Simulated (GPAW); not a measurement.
**Hf2NS2 MXene monolayer: simulated STM images**

The cell holds 5 atoms: 2 S, 2 Hf and 1 N. Cell: a = 3.393 Å, b = 3.393 Å, c = 19.699 Å, α = 90.0°, β = 90.0°, γ = 120.0°. Vacuum lies along c.

```yaml
method: GPAW, PAW setups; slab in vacuum (and 1 further level or step)
program: GPAW 26.7.0
settings_of_one_run: mode pw, cutoff 500 eV, PBE, k mesh (12, 12), fermi-dirac smearing, smearing width 0.05 eV, nbands 160, dipole on, probe 4.8 Å, height 4 Å, vac 7 Å, STM (-0.5, 0.5) V
cost: 2 runs, 20 min in all on 1 thread of Arm Neoverse V2, shared host (the runs of this entry)
notes: The cell holds an odd number of electrons, so without spin polarisation it must come out metallic and without a moment, whatever its true state. The layer’s cell and atoms come from the relaxation; spin-orbit coupling and temperature are left out.
work_function_upper_and_lower_face: 5.542 and 5.551 eV
dipole_along_the_normal: 3.6e-4 e Å, near the numerical noise
corrugation_at_minus_0p5_v: 0.235 Å
corrugation_at_0p5_v: 0.196 Å
```

The corrugation at constant current is largest at -0.5 V, where the tip height varies by 0.23 Å over the cell. Negative sample bias images filled states, positive bias empty ones. The images are of Tersoff-Hamann type: an s-wave tip, no tip-sample forces, heights closer than in a microscope.

[Logs are printed without paths, hosts, clocks, repeated set-up lines and the standing remarks that a program may print on its own settings, such as how far it seeks lower states.]

[Hosts, paths, dates, database ids (printed as entryN), source tags and the programs' standing remarks are cut or masked in the printed files.]
